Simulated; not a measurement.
## 1T-VSe2 triangular flake, bare edges, S on Se sites (55 atoms): a reference run and its variants

The cell holds 55 atoms: 19 V, 5 S and 31 Se. Cell: a = 27.459 Å, b = 25.120 Å, c = 13.160 Å, α = 90.0°, β = 90.0°, γ = 90.0°. It derives from VSe2 (1T-VSe2) and VS2. 1T-VSe2 (a = 3.36 Å), rectangular cell with x along the armchair direction; triangle of inner radius 5.5 Å, 10 Å of vacuum, 5 of 36 Se replaced by S at random; not relaxed, displaced by a Gaussian of 0.02 Å. Vacuum lies along a, b and c.

Geometry: as built.

Reference run: Kohn-Sham DFT, PBE, PAW (set soft_2, large core), plane waves, cutoff 420 eV, Γ point, fermi-dirac smearing of 0.05 eV.

```
r.m.s. force component                           : 1.182 eV/Å
spacing of highest filled and lowest empty level : 0.0071 eV
SCF cycles                                       : 24
time                                             : 32 s on 8 threads of AMD EPYC 9R45, shared host
```

Q: Estimate how much each variant changes the results, and its time and memory.
- functional BLYP
- repeat of the reference
- functional RPBE
- cutoff 300 eV
- cutoff 350 eV
- small-core PAW
- dispersion D3(BJ)+ATM

Each row is set against the plane-wave reference (Kohn-Sham DFT, PBE, PAW (set soft_2, large core), plane waves; r.m.s. force component 1.18 eV/Å). Energies are set beside the reference only for runs with its functional, potentials and electron count. Times are for 8 threads of AMD EPYC 9R45, shared host. The reference's time includes ELF and grids, which some other runs skip.

```
                    run  Δ force, r.m.s. (meV/Å)  share of r.m.s. force (%)  Δ energy (meV/atom)  cycles  time  host memory (GiB)
              reference                        -                          -                    -      24  32 s                8.2
        functional BLYP                      203                       17.2                    -      26  34 s                8.2
repeat of the reference                        0                          0                    0      24  30 s                8.2
        functional RPBE                      112                       9.47                    -      29  34 s                8.2
          cutoff 300 eV                     10.8                      0.910                 85.0      26  19 s                5.0
          cutoff 350 eV                     2.17                      0.184                 7.04      25  26 s                6.5
         small-core PAW                     1.71                      0.145                    -      18  36 s                 11
  dispersion D3(BJ)+ATM                     49.3                       4.17                    -      24  30 s                8.2
```

Among the changes of functional, dispersion, potentials or spin set against this reference, functional BLYP moves the forces most, by 203 meV/Å r.m.s. (17 %). Among numerical settings the force difference runs from 2.2 meV/Å (cutoff 350 eV) to 11 meV/Å (cutoff 300 eV). The main run has no spin polarisation, so moments on V can't form in it, and no Hubbard term. The electron count is odd and the run has no spin polarisation, so levels at the top are partly filled by construction.

[Logs are printed without paths, hosts, clocks, repeated set-up lines and the standing remarks that a program may print on its own settings, such as how far it seeks lower states.]

[Hosts, paths, dates, database ids (printed as entryN), source tags and the programs' standing remarks are cut or masked in the printed files.]
